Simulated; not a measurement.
# An extra electron or hole in a frame of Li+ PF6- in diethyl carbonate and 1,3-dioxolane from 400 K (106 atoms), part 4 of 5

Does an extra electron or hole in a frame of Li+ PF6- in diethyl carbonate and 1,3-dioxolane from 400 K (106 atoms) stay spread out, or do the atoms trap it?

Kohn-Sham DFT, PBE+D4, PAW (set soft_2), plane waves.

The cell: 27 C, 17 O, 54 H, 1 P, 6 F and 1 Li. The network of contacts between molecules at the start is that of the classical potential that made the cell. Sampling is at Γ alone, for a cell whose shortest periodic width is 11 Å. The liquid is relaxed first.

So far. Step 6 (An extra electron, atoms relaxed): The relaxation converged after 23 steps, 0.275 eV below its start, with a largest force component of 0.039 eV/Å. Step 6 (An extra electron, atoms relaxed): An extra electron, atoms relaxed: the energy stands 3.47 eV above that of the reference, with a moment of 1.00 μB.

## Step 7: An extra electron, levels at the relaxed geometry

A single point at the new geometry gives levels and spin density.

input.yaml

```yaml
crystal:
  lattice:
    - [10.57806, 0.0, 0.0]
    - [0.0, 10.57806, 0.0]
    - [0.0, 0.0, 10.57806]
  atoms:
    - { symbol: C, position: [0.8724, 0.47086, 0.27571] }
    - { symbol: C, position: [0.00123, 0.44414, 0.33209] }
    - { symbol: O, position: [0.98617, 0.36206, 0.43877] }
    - { symbol: C, position: [0.10005, 0.3126, 0.48799] }
    - { symbol: O, position: [0.08509, 0.23067, 0.57579] }
    - { symbol: O, position: [0.18259, 0.4189, 0.5111] }
    [... 94 atom lines left out ...]
    - { symbol: F, position: [0.03611, 0.14155, 0.16462] }
    - { symbol: F, position: [0.9358, 0.28546, 0.0328] }
    - { symbol: F, position: [0.15328, 0.29226, 0.05502] }
    - { symbol: F, position: [0.06508, 0.22564, 0.86627] }
    - { symbol: F, position: [0.16546, 0.08173, 0.99752] }
    - { symbol: Li, position: [0.01391, 0.15304, 0.70693] }
total_charge: -1
kpoints:
  mp_grid: { grid: [1, 1, 1] }
hamiltonian:
  xc: pbe
  dispersion: d4
scf:
  occupations: { method: fermi_dirac, width: 0.01 }
  lower_state_search: "off"
output:
  forces: true
  stress: true
  populations: true
  dos:
    method: { smearing: { sigma: 0.08 } }
    de: 0.1
    projected: { site_lists: { C: [C], F: [F], H: [H], Li: [Li], O: [O] } }
  eigenvalues: true
  write_density: true
  write_potential: true
  volumetric_format: npy
magnetization:
  spin_polarized: true
  initial_magnetization: 1
```

The run is started by

```bash
> dft run input.yaml --threads 4 --pin off --max-ram 8192MiB --backend cpu --events-out ev --progress --plain --runs-dir out
```

Numbers of over 12 decimals in the logs are rounded to 6 here.

The log of the run:

```text
[...]
Crystal: 106 atoms, lattice volume = 1183.636 Å³
Basis set: ecut = 420 eV, 23031 PW (Γ), exchange–correlation on 144×144×144 points (8 copies of the dense FFT grid, shifted against one another)
Bands: 264, of which v1, the nominal top of the filled ones, is band 158 counted from 1 (157 counted from 0)
Symmetry: 1 space group operations
[...]
k-points: 1
[... 13 lines on functional and potentials left out ...]
Starting moments: Σ|m| = 1 μB on 106 of 106 sites
[...]
SCF iter   1: F=—  HF=-23153.155631 eV  |F-HF|=—  |Δ(HF+E_count)|=         —  Δρ=5.87e-2 (↑5.85e-2 ↓5.87e-2)  dr2=1.72e2  dr2_m=3.65e-1  M=1.000 μB ∫|m|=1.040 μB  β_m=1.00  ethr=3.10e-3  ⟨swp⟩=5.0  Hψ=2204  notcnv=0  defer=154
[...]
SCF iter   2: F=—  HF=-23115.289390 eV  |F-HF|=—  |Δ(HF+E_count)|=         —  Δρ=3.61e-2 (↑3.61e-2 ↓3.60e-2)  dr2=5.96e1  dr2_m=2.21e-2  M=1.000 μB ∫|m|=1.050 μB  β_m=0.30  ethr=3.10e-3  ⟨swp⟩=3.0  Hψ=935  notcnv=0  defer=202
[...]
SCF iter   8: F=—  HF=-23093.764832 eV  |F-HF|=—  |Δ(HF+E_count)|=   1.73e-3  Δρ=2.12e-4 (↑2.12e-4 ↓2.05e-4)  dr2=5.77e-4  dr2_m=2.34e-4  M=1.000 μB ∫|m|=1.041 μB  β_m=0.30  ethr=1.24e-6  ⟨swp⟩=4.5  Hψ=865  notcnv=0  defer=200
[...]
SCF iter  10: F=—  HF=-23093.765563 eV  |F-HF|=—  |Δ(HF+E_count)|=   4.21e-4  Δρ=2.90e-5 (↑2.90e-5 ↓1.89e-5)  dr2=1.19e-5  dr2_m=2.90e-6  M=1.000 μB ∫|m|=1.041 μB  β_m=0.67  ethr=8.80e-8  ⟨swp⟩=3.0  Hψ=686  notcnv=0  defer=200
[...]
SCF iter  13: F=-23093.766405 eV  HF=-23093.766405 eV  |F-HF|=8.77e-10  |Δ(HF+E_count)|=   5.29e-8  Δρ=1.46e-6 (↑1.05e-6 ↓1.46e-6)  dr2=2.66e-8  dr2_m=9.31e-9  M=1.000 μB ∫|m|=1.041 μB  β_m=0.68  ethr=3.17e-11  ⟨swp⟩=29.5  Hψ=6331  notcnv=0
SCF iter  14: F=-23093.766405 eV  HF=-23093.766405 eV  |F-HF|=1.20e-9  |Δ(HF+E_count)|=   1.34e-8  Δρ=4.77e-7 (↑4.77e-7 ↓4.44e-7)  dr2=4.24e-9  dr2_m=9.97e-10  M=1.000 μB ∫|m|=1.041 μB  ethr=8.45e-12  ⟨swp⟩=7.0  Hψ=2622  notcnv=0
SCF 1 converged in 14 iterations: F = -23093.766405 eV  dr2 = 4.24e-9
[...]
SCF converged after 14 iterations
Magnetization: 1.0000 μB (158.0000 up, 157.0000 down)
Absolute magnetization: 1.0426 μB (∫|ρ↑−ρ↓|, with the PAW one-centre terms)
[...]
Per-site moments (μB) at R_I (Å): [(1.4298129146107756e-5, 0.452596), (0.00073092, 0.453603), (0.044972, 0.582771), (0.167996, 0.528053), (0.083335, 0.528053), [...]
Free energy (F): -23093.766405 eV
[...]
Internal energy: -23093.766405 eV  (E = F + TS)
E sigma→0 (E₀):  -23093.766405 eV
Fermi energy:    3.324521 eV
[...]
Σ components = -23093.766405   (vs F -23093.766405, Δ=0.00e0)
--- Forces (eV/Å), atoms counted from 1 ---
  atom   1  C     -0.00377274    -0.00205788     0.01027964
  atom   2  C     -0.00803830     0.00350040    -0.01133113
  atom   3  O      0.01020397    -0.00215464     0.00696065
  atom   4  C      0.01540333     0.02704338     0.00447948
[...]
atom 106  Li     0.00413322     0.00548433     0.00652543
  max |Σ_I F_I| component: 4.01e-5 eV/Å
--- Stress (GPa, compression-positive) ---
       -0.569279      -0.071212       0.023645
       -0.071212      -0.554524       0.000651
        0.023645       0.000650      -0.373582
  P = ⅓ Tr σ = -0.4991 GPa (-4.991 kbar)
--- Band table (eV) ---
[...]
--- Löwdin populations: 106 sites ---
  site symbol       q [e]    m [muB]
     0      C      4.4525     0.0008
     1      C      4.0423     0.0064
     2      O      6.3437     0.0556
[...]
105     Li      2.2484     0.0253
  spilling = 0.013227 (of n_electrons = 315.000000)
```

Elapsed: 36 s, on 4 threads of Arm Neoverse V1, shared host; peak memory 2 GiB; 2.4 min of CPU time.

An extra electron, levels at the relaxed geometry: the energy stands 3.47 eV above that of the reference, with a moment of 1.00 μB.

The surroundings of C4, which holds the most spin, nearest first, numbered as they follow in the input and with coordinates relative to it.

```csv
atom,x,y,z,distance (Å),Löwdin charge (e),moment (μB)
C4,0.00,0.00,0.00,0.00,0.43,0.17
O5,-0.16,-0.87,0.93,1.28,-0.64,0.08
O3,-1.20,0.52,-0.52,1.41,-0.34,0.04
O6,0.87,1.12,0.24,1.44,-0.36,0.06
C2,-1.05,1.39,-1.65,2.40,-0.04,0.00
C7,2.10,0.79,0.89,2.41,-0.04,0.00
H15,2.25,-0.30,0.84,2.42,0.16,0.00
H12,-0.38,0.91,-2.39,2.58,0.17,0.00
H13,-0.57,2.33,-1.33,2.74,0.16,0.00
Li106,-0.91,-1.69,2.32,3.01,0.75,0.00
H94,-2.72,-1.29,0.27,3.02,0.21,0.00
H14,2.91,1.27,0.33,3.19,0.16,0.00
H83,-0.25,-3.29,0.15,3.30,0.22,0.00
H18,1.35,0.74,2.93,3.31,0.20,0.00
C8,2.12,1.25,2.34,3.40,-0.47,0.00
```

The distance from C4 to O6 changes most, from 1.33 Å in the neutral cell to 1.44 Å.

The levels nearest the highest filled one (over half full), pooled over k-points and spins:

```csv
level less the highest filled one (eV),occupation
-3.63,1
-3.48,1
-3.35,1
0,1
0.839,0
0.990,0
1.24,0
1.26,0
```

Spin density in the bc plane at fractional x = 0.051, with atoms of H and C and O and P and F within 0.2 Å of it.

Ten even steps from '0' (0.00 e/Å³) to '9' (0.13 e/Å³), each cell a mean:
```
000000000000000000000000000000
000000000000000000000000000000
000000000000000000000000000000
000000000000000000000000000000
000000000000000000000000000000
000000000000000000000000000000
000000000000000000000000000000
000000111000000000000000000000
000000253100000000000000000000
000000294000000000000000000000
000001210000000000000000000000
000000000231000000000000000000
000000012110000000000000000000
000000024200000000000000000000
000000011000000000000000000000
000000000000000000000000000000
000000000000000000000000000000
000000000000000000000000000000
000000000000000000000000000000
000000000000000000000000000000
000000000000000000000000000000
000000000000000000000000000000
000000000000000000000000000000
000000000000000000000000000000
```
Columns run along b (10.6 Å), rows up along c (10.6 Å). Atoms in or near the plane, at fractional coordinates: H at (0.40, 0.26), H at (0.53, 0.36), C at (0.81, 0.14), O at (0.72, 0.05), O at (0.97, 0.69), P at (0.18, 0.02), F at (0.14, 0.16), F at (0.23, 0.87).

## Step 8: Neutral at the geometry of the electron

The neutral cell at the new geometry gives the energy of that geometry without the charge.

input.yaml

```yaml
crystal:
  lattice:
    - [10.57806, 0.0, 0.0]
    - [0.0, 10.57806, 0.0]
    - [0.0, 0.0, 10.57806]
  atoms:
    [... the 106 atom lines of step 7 ...]
kpoints:
  mp_grid: { grid: [1, 1, 1] }
hamiltonian:
  xc: pbe
  dispersion: d4
scf:
  occupations: { method: fixed }
output:
  forces: true
  stress: true
  populations: true
  dos:
    method: { smearing: { sigma: 0.08 } }
    de: 0.1
    projected: { site_lists: { C: [C], F: [F], H: [H], Li: [Li], O: [O] } }
  eigenvalues: true
```

The log of the run:

```text
[...]
Crystal: 106 atoms, lattice volume = 1183.636 Å³
Basis set: ecut = 420 eV, 23031 PW (Γ), exchange–correlation on 144×144×144 points (8 copies of the dense FFT grid, shifted against one another)
Bands: 263, of which v1, the nominal top of the filled ones, is band 157 counted from 1 (156 counted from 0)
Symmetry: 1 space group operations
[...]
k-points: 1
[...]
SCF iter   1: F=—  HF=-23095.717293 eV  |F-HF|=—  |Δ(HF+E_count)|=         —  Δρ=6.39e-3  dr2=7.10e-1  ethr=1.77e-3  ⟨swp⟩=5.0  Hψ=1031  notcnv=0  defer=102
[...]
SCF iter  10: F=—  HF=-23095.497765 eV  |F-HF|=—  |Δ(HF+E_count)|=   3.05e-7  Δρ=3.62e-6  dr2=1.52e-7  ethr=2.71e-10  ⟨swp⟩=3.0  Hψ=320  notcnv=0  defer=102
SCF iter  11: F=-23095.497765 eV  HF=-23095.497765 eV  |F-HF|=2.93e-8  |Δ(HF+E_count)|=   5.13e-8  Δρ=1.72e-6  dr2=3.44e-8  ethr=3.18e-11  ⟨swp⟩=19.0  Hψ=2072  notcnv=0
SCF 1 converged in 11 iterations: F = -23095.497765 eV  dr2 = 3.44e-8
[...]
SCF converged after 11 iterations
Free energy (F): -23095.497765 eV
[...]
Internal energy: -23095.497765 eV  (E = F + TS)
E sigma→0 (E₀):  -23095.497765 eV
Fermi energy:    -0.759274 eV
[...]
Σ components = -23095.497765   (vs F -23095.497765, Δ=0.00e0)
--- Forces (eV/Å), atoms counted from 1 ---
  atom   1  C     -0.04272935    -0.13504667     0.09556098
  atom   2  C      0.03003514     0.80835075    -1.05172496
  atom   3  O      2.40724446    -2.06087332    -0.18476633
  atom   4  C     -3.41050167     3.24328632     6.04160594
[...]
atom 106  Li    -0.33595413    -0.53006901     0.66834299
  max |Σ_I F_I| component: 1.20e-4 eV/Å
--- Stress (GPa, compression-positive) ---
       -0.697363      -0.123544       0.030755
       -0.123544      -0.818359      -0.048834
        0.030755      -0.048835      -0.426424
  P = ⅓ Tr σ = -0.6474 GPa (-6.474 kbar)
--- Band table (eV) ---
[...]
--- Löwdin populations: 106 sites ---
  site symbol       q [e]
     0      C      4.4482
     1      C      4.0455
     2      O      6.2461
[...]
105     Li      2.2175
  spilling = 0.013039 (of n_electrons = 314.000000)
```

It took 16 s on 4 threads; peak memory 1.3 GiB.

Neutral at the geometry of the electron: the energy stands 1.74 eV above that of the reference.

## Step 9: An extra hole, atoms held

The electron count changes by one with the atoms held: a vertical process, on a uniform background, with spin and a narrow Fermi–Dirac smearing. Its energy against the neutral cell hangs on the program's zero of potential.

input.yaml: that of step 8 with these lines changed.

```diff
@@ -6,3 +6,4 @@
   atoms:
-    [... the 106 atom lines of step 7 ...]
+    [... the 106 atom lines of step 4 ...]
+total_charge: 1
 kpoints:
@@ -13,3 +14,4 @@
 scf:
-  occupations: { method: fixed }
+  occupations: { method: fermi_dirac, width: 0.01 }
+  lower_state_search: "off"
 output:
@@ -23 +25,7 @@
   eigenvalues: true
+  write_density: true
+  write_potential: true
+  volumetric_format: npy
+magnetization:
+  spin_polarized: true
+  initial_magnetization: 1
```

The log of the run:

```text
[...]
Crystal: 106 atoms, lattice volume = 1183.636 Å³
Basis set: ecut = 420 eV, 23031 PW (Γ), exchange–correlation on 144×144×144 points (8 copies of the dense FFT grid, shifted against one another)
Bands: 263, of which v1, the nominal top of the filled ones, is band 157 counted from 1 (156 counted from 0)
Symmetry: 1 space group operations
[...]
k-points: 1
[... 13 lines on functional and potentials left out ...]
Starting moments: Σ|m| = 1 μB on 106 of 106 sites
[...]
SCF iter   1: F=—  HF=-23160.001345 eV  |F-HF|=—  |Δ(HF+E_count)|=         —  Δρ=6.21e-2 (↑5.84e-2 ↓6.21e-2)  dr2=1.87e2  dr2_m=5.77e-1  M=1.000 μB ∫|m|=1.067 μB  β_m=1.00  ethr=3.10e-3  ⟨swp⟩=5.0  Hψ=2198  notcnv=0  defer=160
[...]
SCF iter   2: F=—  HF=-23117.076085 eV  |F-HF|=—  |Δ(HF+E_count)|=         —  Δρ=4.08e-2 (↑3.67e-2 ↓4.08e-2)  dr2=6.75e1  dr2_m=9.75e-1  M=0.908 μB ∫|m|=1.005 μB  β_m=0.30  ethr=3.10e-3  ⟨swp⟩=3.0  Hψ=942  notcnv=0  defer=200
[...]
SCF iter  16: F=—  HF=-23095.790013 eV  |F-HF|=—  |Δ(HF+E_count)|=   7.53e-2  Δρ=2.38e-3 (↑1.18e-3 ↓2.38e-3)  dr2=1.66e-1  dr2_m=1.54e-2  M=0.993 μB ∫|m|=1.052 μB  β_m=0.30  ethr=2.52e-4  ⟨swp⟩=2.5  Hψ=476  notcnv=0  defer=202
[...]
spin-set hold released at iteration 16 (site moments' squared step at or under half its running peak, from the soft ceiling on): the magnetisation degrees of freedom join the quasi-Newton model from the next iteration; the mixer history was flushed
SCF iter  17: F=—  HF=-23095.826886 eV  |F-HF|=—  |Δ(HF+E_count)|=   3.69e-2  Δρ=8.46e-3 (↑2.99e-3 ↓8.46e-3)  dr2=2.98e0  dr2_m=1.10e-1  M=0.426 μB ∫|m|=0.563 μB  β_m=0.09  ethr=5.30e-5  ⟨swp⟩=4.0  Hψ=645  notcnv=0  defer=202  recentre
SCF iter  18: F=—  HF=-23095.788466 eV  |F-HF|=—  |Δ(HF+E_count)|=   3.84e-2  Δρ=1.95e-3 (↑1.06e-3 ↓1.95e-3)  dr2=1.14e-1  dr2_m=1.41e-2  M=1.000 μB ∫|m|=1.059 μB  β_m=0.13  ethr=5.30e-5  ⟨swp⟩=5.0  Hψ=578  notcnv=0  defer=202
[...]
SCF iter  45: F=-23095.783271 eV  HF=-23095.783271 eV  |F-HF|=5.28e-9  |Δ(HF+E_count)|=  2.07e-10  Δρ=5.05e-7 (↑9.16e-8 ↓5.05e-7)  dr2=6.00e-9  dr2_m=7.27e-10  M=1.000 μB ∫|m|=1.079 μB  β_m=0.17  ethr=1.00e-12  ⟨swp⟩=5.0  Hψ=1996  notcnv=0  recentre
SCF iter  46: F=-23095.783271 eV  HF=-23095.783271 eV  |F-HF|=2.55e-10  |Δ(HF+E_count)|=  8.00e-11  Δρ=1.39e-7 (↑5.44e-8 ↓1.39e-7)  dr2=3.16e-10  dr2_m=8.09e-11  M=1.000 μB ∫|m|=1.079 μB  ethr=1.00e-12  ⟨swp⟩=5.0  Hψ=1907  notcnv=0
SCF 1 converged in 46 iterations: F = -23095.783271 eV  dr2 = 3.16e-10
[...]
SCF converged after 46 iterations
Magnetization: 1.0000 μB (157.0000 up, 156.0000 down)
Absolute magnetization: 1.0809 μB (∫|ρ↑−ρ↓|, with the PAW one-centre terms)
[...]
Per-site moments (μB) at R_I (Å): [(4.876100045371032e-5, 0.452006), (0.000169337, 0.452146), (0.000533472, 0.548223), (-1.2410478356332704e-5, 0.506506), (0.000433585, 0.506506), [...]
Free energy (F): -23095.783271 eV
[...]
Internal energy: -23095.774875 eV  (E = F + TS)
E sigma→0 (E₀):  -23095.779073 eV
Entropy (-TS):   -0.008396 eV (-0.079 meV/atom)
Fermi energy:    -1.673528 eV
[...]
Σ components = -23095.783271   (vs F -23095.783271, Δ=0.00e0)
--- Forces (eV/Å), atoms counted from 1 ---
  atom   1  C     -0.00029174    -0.01396766     0.03089071
  atom   2  C     -0.00631793    -0.07062570     0.02400663
  atom   3  O     -0.04256186     0.04142374    -0.04283585
  atom   4  C      0.12093674     0.07495769    -0.04209810
[...]
atom 106  Li     0.11610136     0.16301284     0.02630317
  max |Σ_I F_I| component: 3.02e-5 eV/Å
--- Stress (GPa, compression-positive) ---
       -0.190159      -0.073426       0.060494
       -0.073425      -0.188921       0.041896
        0.060495       0.041895      -0.174902
  P = ⅓ Tr σ = -0.1847 GPa (-1.847 kbar)
--- Band table (eV) ---
[...]
--- Löwdin populations: 106 sites ---
  site symbol       q [e]    m [muB]
     0      C      4.4457     0.0002
     1      C      4.0394     0.0005
     2      O      6.2641     0.0009
[...]
105     Li      2.2223    -0.0003
  spilling = 0.013179 (of n_electrons = 313.000000)
```

Wall time 66 s (4 threads); peak memory 2 GiB.

An extra hole, atoms held: the energy stands 1.46 eV above that of the reference, with a moment of 1.00 μB.

The levels nearest the highest filled one (over half full), pooled over k-points and spins:

| level less the highest filled one (eV) | occupation |
| --- | --- |
| -0.0889 | 1 |
| -0.0698 | 1 |
| -0.0121 | 0.969 |
| 0 | 0.903 |
| 0.0415 | 0.128 |
| 5.62 | 0 |
| 5.63 | 0 |
| 6.04 | 0 |

Spin density in the bc plane at fractional x = 0.041, with atoms of H and C and O and P and F within 0.2 Å of it.

Values in e/Å³, 13 rows by 16 columns, each cell a mean:
```
0.00 0.00 0.00 0.00 0.00 0.00 0.00 0.00 0.00 0.00 0.00 0.00 0.00 0.00 0.00 0.00
0.00 0.00 0.00 0.00 0.00 0.00 0.00 0.00 0.00 0.00 0.00 0.00 0.00 0.01 0.00 0.00
0.00 0.00 0.00 0.00 0.00 0.00 0.00 0.00 0.00 0.00 0.00 0.00 0.00 0.01 0.01 0.00
0.00 0.00 0.00 0.00 0.00 0.00 0.00 0.00 0.00 0.00 0.00 0.00 0.01 0.00 0.00 0.02
0.01 0.00 0.00 0.00 0.00 0.00 0.00 0.00 0.00 0.00 0.00 0.01 0.03 0.01 0.00 0.01
0.00 0.00 0.00 0.00 0.00 0.00 0.00 0.00 0.00 0.00 0.00 0.00 0.00 0.00 0.00 0.00
0.00 0.00 0.00 0.00 0.00 0.00 0.00 0.00 0.00 0.00 0.00 0.00 0.00 0.00 0.00 0.00
0.00 0.00 0.00 0.00 0.00 0.00 0.00 0.00 0.00 0.00 0.00 0.00 0.00 0.00 0.00 0.00
0.00 0.00 0.00 0.00 0.00 0.00 0.00 0.00 0.00 0.00 0.00 0.00 0.00 0.00 0.00 0.00
0.00 0.00 0.00 0.00 0.00 0.00 0.00 0.00 0.00 0.00 0.00 0.01 0.00 0.00 0.00 0.00
0.00 0.00 0.00 0.00 0.00 0.00 0.00 0.00 0.00 0.00 0.00 0.00 0.00 0.00 0.00 0.00
0.00 0.00 0.00 0.00 0.00 0.00 0.00 0.00 0.00 0.00 0.01 0.04 0.01 0.00 0.01 0.00
0.00 0.00 0.00 0.00 0.00 0.00 0.00 0.00 0.00 0.00 0.01 0.13 0.04 0.00 0.00 0.00
```
Columns run along b (10.6 Å), rows up along c (10.6 Å). Atoms in or near the plane, at fractional coordinates: H at (0.55, 0.40), C at (0.83, 0.14), C at (0.94, 0.56), O at (0.98, 0.69), H at (0.02, 0.50), H at (0.85, 0.84), P at (0.21, 0.03), F at (0.25, 0.88).

(Continued in part 5 of 5.)

[Logs are printed without paths, hosts, clocks, repeated set-up lines and the standing remarks that a program may print on its own settings, such as how far it seeks lower states.]

[Hosts, paths, dates, database ids (printed as entryN), source tags and the programs' standing remarks are cut or masked in the printed files.]
